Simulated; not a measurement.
Computed results, one entry a study.

```
! title: Lattice dynamics of RbHPd (built on the sites of a database entry of LiHPd)
! method: DFT PBEsol, scalar-relativistic, plane waves, PAW
! program: unnamed code
! settings of one run: cutoff 420 eV, 16×16×8 k-mesh, 4×4×2 q-mesh, Methfessel-Paxton occupations, smearing width 0.2 eV
! cost: 5 runs, 8.1 min in all on 8 threads of Intel Xeon Platinum 8259CL at 2.50GHz (Skylake/Cascade Lake), shared host (the runs of this entry)
! notes: The structure was built from a prototype and need not be the compound’s stable phase. The program’s warnings: eigensolver not converged and vibrations at or below zero. With no gap, or one that is small against the smearing, the frequencies hang on the k mesh and the smearing, most of all near Kohn anomalies. A phonon run warned that its eigensolver left some bands unconverged in a pass. The starting cell was built on a prototype and not taken from a measurement, so the phase need not exist. These are harmonic frequencies at zero temperature: anharmonic shifts, linewidths and thermal expansion are left out.
! space group after relaxation (within 0.01 Å): P4/mmm
! volume per atom: 16.0 Å³
! electronic character: no gap on this mesh
! highest optical mode at the zone centre (no LO-TO term): 958 cm⁻¹
! lowest optical zone-centre mode: -526 cm⁻¹
! lowest mode on the q mesh (acoustic modes at Γ apart): -615 cm⁻¹
! highest frequency on the path or at a solved wavevector: 958 cm⁻¹
! imaginary modes on the 4×4×2 q mesh: yes
CELL_PARAMETERS angstrom
2.96917 0.00000 0.00000
0.00000 2.96917 0.00000
0.00000 0.00000 5.43847
ATOMIC_POSITIONS crystal
Rb 0.50000 0.50000 0.50000
H 0.50000 0.50000 0.00000
Pd 0.00000 0.00000 0.00000
```

[Logs are printed without paths, hosts, clocks, repeated set-up lines and the standing remarks that a program may print on its own settings, such as how far it seeks lower states.]

[Hosts, paths, dates, database ids (printed as entryN), source tags and the programs' standing remarks are cut or masked in the printed files.]
